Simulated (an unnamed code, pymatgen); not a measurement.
# Powder pattern of NaHI₂

Space group C2 (no. 5), a = 7.5925 Å, b = 8.5501 Å, c = 4.5055 Å, β = 107.30°.

```csv
site,atom,x,y,z
4c,I,0.7693,0.0720,0.0906
2b,Na,1/2,0.2620,1/2
2a,H,1/2,0.5949,0
```

The structure is made up (other elements in a known structure type) and was relaxed with DFT (PBE) in that symmetry; it need not be stable.

Predict the lines for neutrons of λ = 2.52 Å, 0° to 70° (lines of intensity 0.5 or more), with isotropic B of 1.01 Å² (I), 1.79 Å² (Na) and 2.02 Å² (H).

```csv
2θ (°),d (Å),I,hkl
26.344,5.5293,41.5,110
34.064,4.3018,1.1,001
34.283,4.2750,9.3,020
38.269,3.8439,38.9,1 1 -1
40.685,3.6245,33.5,200
44.942,3.2966,77.4,2 0 -1
48.394,3.0741,12.5,111
49.105,3.0323,33.8,021
54.227,2.7646,100.0,220
57.718,2.6105,43.8,2 2 -1
62.249,2.4376,30.6,201
64.047,2.3762,36.8,1 3 -1
64.987,2.3455,2.1,3 1 -1
65.622,2.3253,23.9,310
```

The strongest lines are 220 at 54.23°, 2 0 -1 at 44.94° and 2 2 -1 at 57.72°. Calculated with pymatgen: kinematic powder neutron diffraction, constant wavelength, bound coherent scattering lengths of natural elements, Lorentz factor 1/(sin² θ cos θ), nuclear scattering alone.

Intensity goes as |F|² × multiplicity × Lorentz factor, with F = Σ b exp(−B s²) × Σ exp 2πi(hx + ky + lz) over the elements, s = sin θ/λ (b in fm):

| hkl | s (Å⁻¹) | I: b·T × phase sum | Na: b·T × phase sum | H: b·T × phase sum | abs F | m | L | I |
| --- | --- | --- | --- | --- | --- | --- | --- | --- |
| 220 | 0.181 | 5.11 × (-2.40-3.05i) | 3.42 × (-1.98-0.30i) | -3.50 × (0.74+1.86i) | 31.7 | 4 | 5.4 | 100.0 |
| 3 1 -1 | 0.213 | 5.04 × (0.73+0.36i) | 3.35 × (-0.15+1.99i) | -3.41 × (1.66+1.12i) | 5.2 | 4 | 4.1 | 2.1 |
| 201 | 0.205 | 5.06 × (-2.75) | 3.37 × (-2.00) | -3.43 × (2.00) | 27.5 | 2 | 4.4 | 30.6 |

For 220, |F| is 92 % of what all atoms in phase would give; for 3 1 -1 it is 16 %.

Measured cost of the runs behind these results (NaHI2), all on 4 threads of Arm Neoverse N1, shared host:

| program | run | level | atoms | k-mesh | cutoff | wall time |
| --- | --- | --- | --- | --- | --- | --- |
| pymatgen | neutron powder pattern | – | – | – | – | 2.1 s |
| unnamed code | cell relaxation | PBE | 4 | 5×5×6 | 420 eV | 89 s |

[Logs are printed without paths, hosts, clocks, repeated set-up lines and the standing remarks that a program may print on its own settings, such as how far it seeks lower states.]

[A formula made up here can match a known compound.]
